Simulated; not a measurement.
# GeSe (model cell, started as NiAs type): phonon inputs changed

Aim: a phonon run on GeSe (model cell, started as NiAs type) at the usual settings, then tests of other inputs against it.

Main program and level: unnamed code; DFT PBEsol, scalar-relativistic, plane waves, PAW; PAW set soft_1.

The structure was built from a prototype and need not be the compound's stable phase.

## (1) Set-up

Symmetry: P6_3/mmc, No. 194, hexagonal system. The conventional cell has a = 3.833 Å, b = 3.833 Å, c = 6.893 Å, α = 90.00°, β = 90.00°, γ = 120.00°. Nearest to Ge lie 6 Se at 2.80 Å. Nearest to Se lie 6 Ge at 2.80 Å. Farther neighbours and most contacts between anions are not listed.

Coordinates:

```cif
data_structure
_symmetry_space_group_name_H-M 'P6_3/mmc'
_symmetry_Int_Tables_number 194
_cell_length_a 3.8334
_cell_length_b 3.8334
_cell_length_c 6.8926
_cell_angle_alpha 90.000
_cell_angle_beta 90.000
_cell_angle_gamma 120.000
_cell_volume 87.72
loop_
_atom_site_label
_atom_site_type_symbol
_atom_site_symmetry_multiplicity
_atom_site_Wyckoff_symbol
_atom_site_fract_x
_atom_site_fract_y
_atom_site_fract_z
_atom_site_occupancy
Ge1 Ge 2 a 0.00000 0.00000 0.00000 1
Se1 Se 2 c 0.33333 0.66667 0.25000 1
```

## (2) Zone-centre response

The cell comes from relaxations at this level that are not shown. The zone centre comes first: it holds the modes that light can see, as far as symmetry allows. No field response is asked, since the mesh shows no gap.

The input, input.yaml:

```yaml
crystal:
  lattice:
    - [3.8334264189, -2.801e-06, 0.0]
    - [-1.9167107837, 3.3198460628, 0.0]
    - [0.0, 0.0, 6.892626447]
  atoms:
    - { symbol: Ge, position: [0.0, 0.0, 0.0] }
    - { symbol: Ge, position: [0.0, 0.0, 0.5] }
    - { symbol: Se, position: [0.3333333333, 0.6666666667, 0.25] }
    - { symbol: Se, position: [0.6666666667, 0.3333333333, 0.75] }
kpoints:
  mp_grid: { grid: [12, 12, 8] }
hamiltonian:
  xc: pbesol
  pseudopotentials: { kind: paw, paw: { folder: soft_1 }, xc_functional: pbe }
scf:
  occupations: { method: methfessel_paxton, width: 0.2 }
output:
  eigenvalues: true
phonons:
  method: dfpt
```

Command:

```console
$ dft run input.yaml --threads 4 --pin off --max-ram 10240MiB --backend cpu --events-out ev --progress --plain --runs-dir out
```

Numbers of over 12 decimals in the logs are rounded to 6 here.

Log:

```text
Engine: dft, aarch64-unknown-linux-gnu
Pseudopotentials: kind: paw
Pseudopotential: Ge, paw, valence charge 14, recommended cutoff 420 eV (normal), soft_1/Ge.paw
Pseudopotential: Se, paw, valence charge 16, recommended cutoff 420 eV (normal), soft_1/Se.paw
Functional definition: PBEsol
  exchange = pbesol_x
  correlation = pbesol_c
Crystal: 4 atoms, lattice volume = 87.718 Å³
Basis set: ecut = 420 eV, 1703 PW (Γ), exchange–correlation on 54×54×96 points (8 copies of the dense FFT grid, shifted against one another)
Bands: 36, of which v1, the nominal top of the filled ones, is band 30 counted from 1 (29 counted from 0)
Symmetry: 24 space group operations
k-points: 320 of 1152 (irreducible under 2 space group operations, time reversal used)
Non-local potential: Ge, projectors of the file, l = 0: 2, l = 1: 2, l = 2: 3, l = 3: 1
Non-local potential: Se, projectors of the file, l = 0: 2, l = 1: 2, l = 2: 3, l = 3: 1
PAW form: soft (Blöchl's): semilocal exchange-correlation on the pseudo side does not see the compensation charge
PAW frozen core: Ge, regenerated for the run's functional, and the local potential with it (the file was generated under x = pbe(κ = 0.804, μ = 0.219515), c = pbe(β = 0.066725))
PAW frozen core: Se, regenerated for the run's functional, and the local potential with it (the file was generated under x = pbe(κ = 0.804, μ = 0.219515), c = pbe(β = 0.066725))
PAW one-centre angular grid: Ge, 590 points (default); XC on 64 Gauss nodes
PAW one-centre angular grid: Se, 590 points (default); XC on 64 Gauss nodes
Initial density: superposition of atomic densities (chi_scale 0.1, normalization cell, long waves kept (reshape's long-wave potential 0.00 eV rms))
Initial wavefunctions: pseudopotential atomic-orbital guess
Functional: x = pbesol(κ = 0.804, μ = 0.123457), c = pbesol(β = 0.046)
SCF iter   1: F=—  HF=-19356.437584 eV  |F-HF|=—  |Δ(HF+E_count)|=         —  Δρ=2.97e-2  dr2=9.62e-1  ethr=3.10e-3  ⟨swp⟩=5.6  Hψ=38637  notcnv=0
preconditioner: auto → Kerker (q_TF=auto, 2.561 Å⁻¹)  [metal: Δε(μ)=0.065 eV  Ē_g=9.038 eV  σ=0.200 eV  W_gap=0.27  n_scr=22 (ndim 8)  ℏωp=17.7 eV  f_vac=0.000  D(μ)=0.91/eV (n_scr^D=2)]
SCF iter   2: F=—  HF=-19356.188513 eV  |F-HF|=—  |Δ(HF+E_count)|=   2.49e-1  S|Δr|=    0.00e0  Δρ=1.56e-2  dr2=2.34e-1  ethr=1.60e-3  ⟨swp⟩=3.0  Hψ=21882  notcnv=0  defer=325
SCF iter   3: F=—  HF=-19356.106426 eV  |F-HF|=—  |Δ(HF+E_count)|=   8.21e-2  S|Δr|=    0.00e0  Δρ=5.32e-3  dr2=2.68e-2  ethr=3.90e-4  ⟨swp⟩=3.0  Hψ=22375  notcnv=0  defer=325
SCF iter   4: F=—  HF=-19356.097758 eV  |F-HF|=—  |Δ(HF+E_count)|=   8.67e-3  S|Δr|=    0.00e0  Δρ=2.02e-3  dr2=5.02e-3  ethr=4.47e-5  ⟨swp⟩=2.0  Hψ=17790  notcnv=0  defer=325
SCF iter   5: F=—  HF=-19356.098077 eV  |F-HF|=—  |Δ(HF+E_count)|=   3.19e-4  S|Δr|=    0.00e0  Δρ=6.19e-4  dr2=5.76e-4  ethr=8.37e-6  ⟨swp⟩=2.5  Hψ=20073  notcnv=0  defer=325
SCF iter   6: F=—  HF=-19356.097951 eV  |F-HF|=—  |Δ(HF+E_count)|=   1.26e-4  S|Δr|=    0.00e0  Δρ=3.41e-4  dr2=1.41e-4  ethr=9.59e-7  ⟨swp⟩=2.0  Hψ=20806  notcnv=0  defer=325
SCF iter   7: F=—  HF=-19356.097988 eV  |F-HF|=—  |Δ(HF+E_count)|=   3.66e-5  S|Δr|=    0.00e0  Δρ=8.42e-5  dr2=9.21e-6  ethr=2.35e-7  ⟨swp⟩=2.0  Hψ=17600  notcnv=0  defer=325
SCF iter   8: F=—  HF=-19356.097993 eV  |F-HF|=—  |Δ(HF+E_count)|=   4.61e-6  S|Δr|=    0.00e0  Δρ=2.17e-5  dr2=4.72e-7  ethr=1.54e-8  ⟨swp⟩=2.6  Hψ=20812  notcnv=0  defer=325
SCF iter   9: F=—  HF=-19356.097993 eV  |F-HF|=—  |Δ(HF+E_count)|=   2.75e-7  S|Δr|=    0.00e0  Δρ=4.05e-6  dr2=2.08e-8  ethr=7.86e-10  ⟨swp⟩=2.0  Hψ=14222  notcnv=0  defer=325
SCF iter  10: F=—  HF=-19356.097993 eV  |F-HF|=—  |Δ(HF+E_count)|=   7.09e-9  S|Δr|=    0.00e0  Δρ=1.12e-6  dr2=1.72e-9  ethr=3.47e-11  ⟨swp⟩=2.0  Hψ=17709  notcnv=0  defer=325
SCF iter  11: F=—  HF=-19356.097993 eV  |F-HF|=—  |Δ(HF+E_count)|=  4.15e-10  S|Δr|=    0.00e0  Δρ=4.15e-7  dr2=2.33e-10  ethr=2.87e-12  ⟨swp⟩=2.0  Hψ=17618  notcnv=0  defer=325
SCF iter  12: F=—  HF=-19356.097993 eV  |F-HF|=—  |Δ(HF+E_count)|=  1.35e-10  S|Δr|=    0.00e0  Δρ=1.19e-7  dr2=1.88e-11  ethr=1.00e-12  ⟨swp⟩=2.0  Hψ=20534  notcnv=0  defer=325
SCF iter  13: F=-19356.097993 eV  HF=-19356.097993 eV  |F-HF|=7.28e-12  |Δ(HF+E_count)|=  3.64e-12  S|Δr|=    0.00e0  Δρ=2.89e-8  dr2=1.05e-12  ethr=1.00e-12  ⟨swp⟩=9.2  Hψ=52727  notcnv=0
the search or the solves at the SCF's close seem to have found levels that the self-consistency loop had missed (the run counts 2). By its estimate they hold under 1e-12 electrons; where the run keeps them, the occupations were computed again with them
SCF 1 converged in 13 iterations: F = -19356.097993 eV  dr2 = 1.05e-12
  greatest PAW one-centre occupation: 1.000 electrons in one spin orbital (limit 2), on the Se atom at site 3 (counted from 0), in its partial waves of l = 2
DFPT response loops at Γ: preconditioner auto → Kerker (q_TF=auto, 2.561 Å⁻¹) (partly filled bands, converged f_vac=0.013); β = 1.00, the filter's whole step (`scf.mixing.beta` (0.50) is not read by the response loops under this deck's `scf.mixing.preconditioner`; to damp them name `kerker` or `kerker_dos`, under which they read `scf.mixing.beta`, and type it under 1.00, their step now; both keys bind the ground state too); Broyden in place of MSR1
SCF converged after 13 iterations
Stability not checked: this state was not tested for a lower state beside it, because cold or Methfessel-Paxton smearing, or corrected tetrahedra, fill the levels in a way that the test cannot read (fill_not_monotonic; see scf.lower_state_search)
Free energy (F): -19356.097993 eV
Harris-Foulkes:  -19356.097993 eV  (|F-HF|=7.28e-12)
Internal energy: -19356.097249 eV  (E = F + TS)
E sigma→0 (E₀):  -19356.097807 eV
Entropy (-TS):   -0.000744 eV (-0.186 meV/atom)
Fermi energy:    9.555681 eV
--- Per-component energies (eV) ---
  E_band       = -1023.147184
  E_kinetic    = 403.473314
  E_local      = -9092.582959  (includes V_loc(G=0)·N_el)
  E_nonlocal   = -278.398696
  E_hartree    = 4595.778109
  E_xc         = -312.710090
  E_vxc        = -312.058882  (∫ρ·V_xc dr)
  E_paw        = -8102.412984  (= ΣΔE_a)
  E_vpaw       = -935.135379  (= ΣTr[D̂ρ^β])
  E_aug_tail   = -0.000753  (compensation charges beyond the density's cutoff)
  E_ewald      = -6573.095970
  E_core_change = 3.852779  (= ΣΔE_core)
  E_smearing   = -0.000744  (= −TS)
  E_closure    = -0.000000  (closes the sum)
  Σ components = -19356.097993   (vs F -19356.097993, Δ=0.00e0)
--- Band table (eV; the first three rows and the last of 320) ---
  k-point 0: bands = [... 26 lower, 7.3665, 7.7677, 7.7677, 9.5282, 10.6623, 11.7163, 11.7163, 12.1551, ... 2 higher]
  k-point 1: bands = [... 26 lower, 7.3829, 7.7544, 7.7544, 9.3424, 10.8587, 11.7034, 11.7034, 12.1078, ... 2 higher]
  k-point 2: bands = [... 26 lower, 7.4295, 7.7154, 7.7154, 8.9592, 11.2731, 11.6822, 11.6822, 11.9903, ... 2 higher]
  k-point 319: bands = [... 26 lower, 5.8672, 5.8672, 7.7626, 7.7626, 9.8450, 9.8450, 12.9109, 12.9109, ... 2 higher]
--- Phonons (Γ-DFPT): 4 representative perturbations + reference, on 320 of 1152 k-points (Σ response iterations 13) ---
  k mesh reduced under 2 symmetry operations, with k and −k counted as one. Each operation leaves every solved perturbation unchanged. A smaller set is not used because it would not reduce the number of displacements times k-points to solve
  ASR residual: 6.297e-5 → 0.000e0 eV/Å²; symmetrization residual: 2.074e-4 eV/Å²
  ASR residual per site (eV/Å²): 6.30e-5 6.30e-5 1.26e-5 1.26e-5
  Γ frequencies (cm⁻¹): -90.35 0.00 0.00 0.00 63.24 63.24 92.89 92.89 119.35 119.35 146.04 196.50
  non-analytic LO–TO correction: not included (Born effective charges unavailable; polar crystals: no LO–TO splitting at Γ)
```

Run time: 2.4 min. Hardware: 4 threads of Arm Neoverse V1, shared host; peak memory 3.2 GiB; 9.1 min of CPU time.

Reading the cycles: dr2 is the Hartree energy of the density residual (eV), the measure of convergence; HF is the Harris–Foulkes estimate of the energy, which meets the free energy F at convergence.

This step gave:

| Item | Value |
| --- | --- |
| volume per atom | 21.93 Å³ |
| gap on the k-mesh | 0 eV |
| sum-rule residual before enforcement | 6.30e-5 eV/Å² |
| point group | 6/mmm |
| highest optical mode at the zone centre (no LO-TO term) | 196.5 cm⁻¹ |
| lowest optical zone-centre mode | -90.35 cm⁻¹ |

Patterns of degenerate modes are one choice out of their space. The modes at Γ (shares of kinetic energy by element, %) (negative means imaginary):

```tsv
mode	frequency (cm⁻¹)	symmetry	Ge %	Se %
1	-90.3	A2u	52	48
2	0.0	acoustic	48	52
3	0.0	acoustic	48	52
4	0.0	acoustic	48	52
5	63.2	E2u	100	0
6	63.2	E2u	100	0
7	92.9	E1u	52	48
8	92.9	E1u	52	48
9	119.3	E2g	0	100
10	119.3	E2g	0	100
11	146.0	B1g	0	100
12	196.5	B2u	100	0
```

Displacements in mode 1 (-90.3 cm⁻¹), the largest set to 1:
```
Ge1  0.00  0.00  1.00
Ge2  0.00  0.00  1.00
Se3  0.00  0.00 -0.92
Se4  0.00  0.00 -0.92
```

Displacements in mode 6 (63.2 cm⁻¹), the largest set to 1:
```
Ge1  1.00  0.00  0.00
Ge2 -1.00  0.00  0.00
Se3  0.00  0.00  0.00
Se4  0.00  0.00  0.00
```

Before it was imposed, the acoustic sum rule was missed by 6.3e-5 eV/Å². Small misses are needed for a sound result but don't prove that mesh and cutoff are converged. The lowest optical mode is imaginary, 90.3i cm⁻¹, so the energy falls along it.

## (3) Phonons on a q mesh

Stability and thermal properties need the whole zone. Linear response on a 3×3×2 q mesh gives force constants as far as a supercell of that size would.

Changes to input.yaml since step 2:

```diff
@@ -21 +21,9 @@
   method: dfpt
+  qmesh: [3, 3, 2]
+  temperatures: { t_max: 1000, t_step: 50 }
+  qpath:
+    path:
+      - [[0.0, 0.0, 0.0], [0.5, 0.0, 0.0], [0.33333333, 0.33333333, 0.0], [0.0, 0.0, 0.0], [0.0, 0.0, 0.5], [0.5, 0.0, 0.5], [0.33333333, 0.33333333, 0.5], [0.0, 0.0, 0.5]]
+      - [[0.5, 0.0, 0.5], [0.5, 0.0, 0.0]]
+      - [[0.33333333, 0.33333333, 0.5], [0.33333333, 0.33333333, 0.0]]
+    npoints: 10
```

Log:

```text
Warning: phonons: the dynamical matrix that this run interpolates holds no multipole term above the dipole-dipole one, and a site of this crystal is no centre of inversion, so its interpolated transverse optical and acoustic branches and sound speeds can stay off near Gamma, and the density of states and the thermodynamics with them. What a run solves at a wave vector of phonons.qpoints, Gamma apart, where the deck admits one, is free of this, and under fd what a larger phonons.supercell samples
[...]
Crystal: 4 atoms, lattice volume = 87.718 Å³
Basis set: ecut = 420 eV, 1703 PW (Γ), exchange–correlation on 54×54×96 points (8 copies of the dense FFT grid, shifted against one another)
Bands: 36, of which v1, the nominal top of the filled ones, is band 30 counted from 1 (29 counted from 0)
Symmetry: 24 space group operations
k-points: 95 of 1152
[...]
SCF iter   1: F=—  HF=-19356.437572 eV  |F-HF|=—  |Δ(HF+E_count)|=         —  Δρ=2.97e-2  dr2=9.62e-1  ethr=3.10e-3  ⟨swp⟩=5.5  Hψ=11352  notcnv=0
[...]
SCF iter  13: F=-19356.097993 eV  HF=-19356.097993 eV  |F-HF|=3.64e-12  |Δ(HF+E_count)|=  1.09e-11  S|Δr|=    0.00e0  Δρ=2.89e-8  dr2=1.05e-12  ethr=1.00e-12  ⟨swp⟩=8.9  Hψ=15437  notcnv=0
SCF 1 converged in 13 iterations: F = -19356.097993 eV  dr2 = 1.05e-12
[...]
iter 1 solved again at ethr=4.48e-8 eV; its pass at ethr=3.10e-3 eV (dr2=2.69e-5 eV) is discarded
SCF iter   1: F=—  HF=-19356.097992 eV  |F-HF|=—  |Δ(HF+E_count)|=         —  Δρ=1.71e-7  dr2=2.09e-11  ethr=4.48e-8  ⟨swp⟩=2.9  Hψ=21197  notcnv=0
eigensolver tolerance schedule: the retry pair's looser diagonalisation over-reported the residual by 1287386.01 of it (diagonalisation noise at an unbounded share of the residual, at the tolerance the schedule requests for it); recorded, not acted on — ethr = c·dr2/N_el stays at c = 1.0e-1
[...]
SCF iter   2: F=—  HF=-19356.097993 eV  |F-HF|=—  |Δ(HF+E_count)|=   3.42e-7  S|Δr|=    0.00e0  Δρ=2.42e-7  dr2=6.18e-11  ethr=1.00e-12  ⟨swp⟩=2.9  Hψ=7063  notcnv=0
SCF iter   3: F=-19356.097993 eV  HF=-19356.097993 eV  |F-HF|=3.64e-12  |Δ(HF+E_count)|=  5.46e-11  S|Δr|=    0.00e0  Δρ=1.03e-7  dr2=6.81e-12  ethr=1.00e-12  ⟨swp⟩=2.5  Hψ=10791  notcnv=0
SCF 2 converged in 3 iterations: F = -19356.097993 eV  dr2 = 6.81e-12
phonons: the bands overlap, so this run is a metal and interpolates without the dipole-dipole term. If the crystal is really an insulator or semiconductor, its LO-TO splitting is missing
NSCF: frozen V_eff on 95 k-points
[...]
DFPT response loops at q = (0, 0, 0) (fractional): preconditioner auto → Kerker (q_TF=auto, 2.561 Å⁻¹) (partly filled bands, converged f_vac=0.013); β = 1.00, the filter's whole step (`scf.mixing.beta` (0.50) is not read by the response loops under this deck's `scf.mixing.preconditioner`; to damp them name `kerker` or `kerker_dos`, under which they read `scf.mixing.beta`, and type it under 1.00, their step now; both keys bind the ground state too); Broyden in place of MSR1
[...]
SCF converged after 13 iterations
[...]
Free energy (F): -19356.097993 eV
[...]
Internal energy: -19356.097249 eV  (E = F + TS)
E sigma→0 (E₀):  -19356.097807 eV
Entropy (-TS):   -0.000744 eV (-0.186 meV/atom)
Fermi energy:    9.555681 eV
[...]
--- Band table (eV; the first three rows and the last of 95) ---
  k-point 0: bands = [... 26 lower, 7.3665, 7.7677, 7.7677, 9.5282, 10.6623, 11.7163, 11.7163, 12.1551, ... 2 higher]
  k-point 1: bands = [... 26 lower, 7.3829, 7.7544, 7.7544, 9.3424, 10.8587, 11.7034, 11.7034, 12.1078, ... 2 higher]
  k-point 2: bands = [... 26 lower, 7.4295, 7.7154, 7.7154, 8.9592, 11.2731, 11.6822, 11.6822, 11.9903, ... 2 higher]
  k-point 94: bands = [... 26 lower, 6.8287, 6.8287, 6.8703, 6.8703, 9.2115, 9.2115, 13.4614, 13.4614, ... 2 higher]
--- Phonons (Γ-DFPT): 4 representative perturbations + reference (Σ response iterations 12) ---
  ASR residual: 9.817e-6 → 0.000e0 eV/Å²; symmetrization residual: 7.116e-6 eV/Å²
  ASR residual per site (eV/Å²): 9.82e-6 9.82e-6 9.61e-6 9.61e-6
[...]
--- Phonons (arbitrary-q DFPT): 6 irreducible q on the 3×3×2 mesh ---
  q = [0.0000, 0.0000, 0.0000] (star 1, of the zone-centre solve; hermiticity 2.49e-6, symmetrization 5.04e-7): -90.35 -0.00 -0.00 0.00 63.24 63.24 92.88 92.88 119.35 119.35 146.05 196.50
  q = [0.0000, 0.0000, -0.5000] (star 1, 4 solved perturbations in 1176 linear systems a pass and spin channel, the states on 580 of 1152 k-point pairs; hermiticity 8.21e-7, symmetrization 5.15e-7): 56.94 56.94 56.94 56.94 99.67 99.67 107.16 107.16 107.16 107.16 185.11 185.11
[...]
sum rule: each row above includes the acoustic sum rule's correction from the zone centre's row sums; it moved no ω² by more than (0.19 cm⁻¹)²
  mesh force constants: q→R imaginary residual 0.00e0; ASR residual 9.817e-6 → 0.000e0 eV/Å²; symmetrization residual 2.220e-15 eV/Å²
  interpolated dispersion: 93 rows × 12 modes
  density of states and harmonic sums: on the 21×21×10 q-mesh, interpolated from the force constants of a 3×3×2 supercell (no non-analytic term)
  largest difference from the sums on the solved wave vectors: F 1.56e-1 eV, S 2.02e-4 and C_V 4.67e-5 eV/K
  zero-point energy: 0.070762 eV/cell   skipped modes (ω ≤ 0): 84, of them read as no rigid motion or as one in doubt: 81 (2.438e-1 modes/cell left out, lowest -90.35 cm⁻¹)   left out of the sums: 2.04e-2 of the cell's modes: C_V's classical limit lies that fraction below 3 k_B per atom; for a crystal, a wire or a layer, F and S can be off by more, and a phonons.interpolated_qmesh denser along its periods is the remedy for the sampling
```

Elapsed: 30 min, on 4 threads; peak memory 6.8 GiB; 1.9 h of CPU time.

Numbers from this step:

| Item | Value |
| --- | --- |
| sum-rule residual before enforcement | 9.82e-6 eV/Å² |
| lowest frequency on the path | -90.35 cm⁻¹ |
| highest frequency on the path or at a solved wavevector | 208 cm⁻¹ |
| lowest mode on the q mesh (acoustic modes at Γ apart) | -90.35 cm⁻¹ |

Frequencies (cm⁻¹) solved at each irreducible wavevector; negative means imaginary. Frequencies by wavevector, by row:

```tsv
q in reciprocal lattice units	star	mode 1	mode 2	mode 3	mode 4	mode 10	mode 11	mode 12
0 0 0	1	-90.3	0	0	0	119.3	146.1	196.5
0 0 -0.5	1	56.9	56.9	56.9	56.9	107.2	185.1	185.1
0 0.3333 0	6	-46.4	45.6	58	73	127	133	173.1
0 0.3333 -0.5	6	65.5	65.5	68.2	68.2	129.9	147.1	147.1
0.3333 0.3333 0	2	40.5	62	83.2	83.2	126.2	132.5	132.5
0.3333 0.3333 -0.5	2	-6.5	-6.5	69.7	69.7	131.9	133	133
```

Symmetry leaves 6 wavevectors to solve. The lowest mode among them, the acoustic zeros apart, lies at Γ and is imaginary, 90.3i cm⁻¹, so the energy falls along it.

## (4) Test: Raman by displacements

The change under test: Raman by displacements. Against the base run the input also has a cap on SCF iterations.

This step: DFT PBEsol, scalar-relativistic, plane waves, PAW.

input.yaml, the sections that differ from step 3:

```yaml
scf:
  occupations: { method: methfessel_paxton, width: 0.2 }
  max_iter: 90
phonons:
  method: fd
  supercell: [1, 1, 1]
  raman: true
# crystal, kpoints, hamiltonian, output: as in step 3
```

Log:

```text
Error: invalid value for `phonons.raman`: set with method: fd — Raman tensors are formed of the response to a field inside a basis, which finite displacements do not solve; remove raman or use method: dfpt
```

It took 0.03 s on 4 threads; peak memory 0.03 GiB.

The program refused the input before any cycle.

The program's message: “Error: invalid value for `phonons.raman`: set with method: fd — Raman tensors are formed of the response to a field inside a basis, which finite displacements do not solve; remove raman or use method: …”

The fault put into the input: Raman tensors asked of finite displacements.

[end of part 1 of 2]

[Logs are printed without paths, hosts, clocks, repeated set-up lines and the standing remarks that a program may print on its own settings, such as how far it seeks lower states.]

[Hosts, paths, dates, database ids (printed as entryN), source tags and the programs' standing remarks are cut or masked in the printed files.]
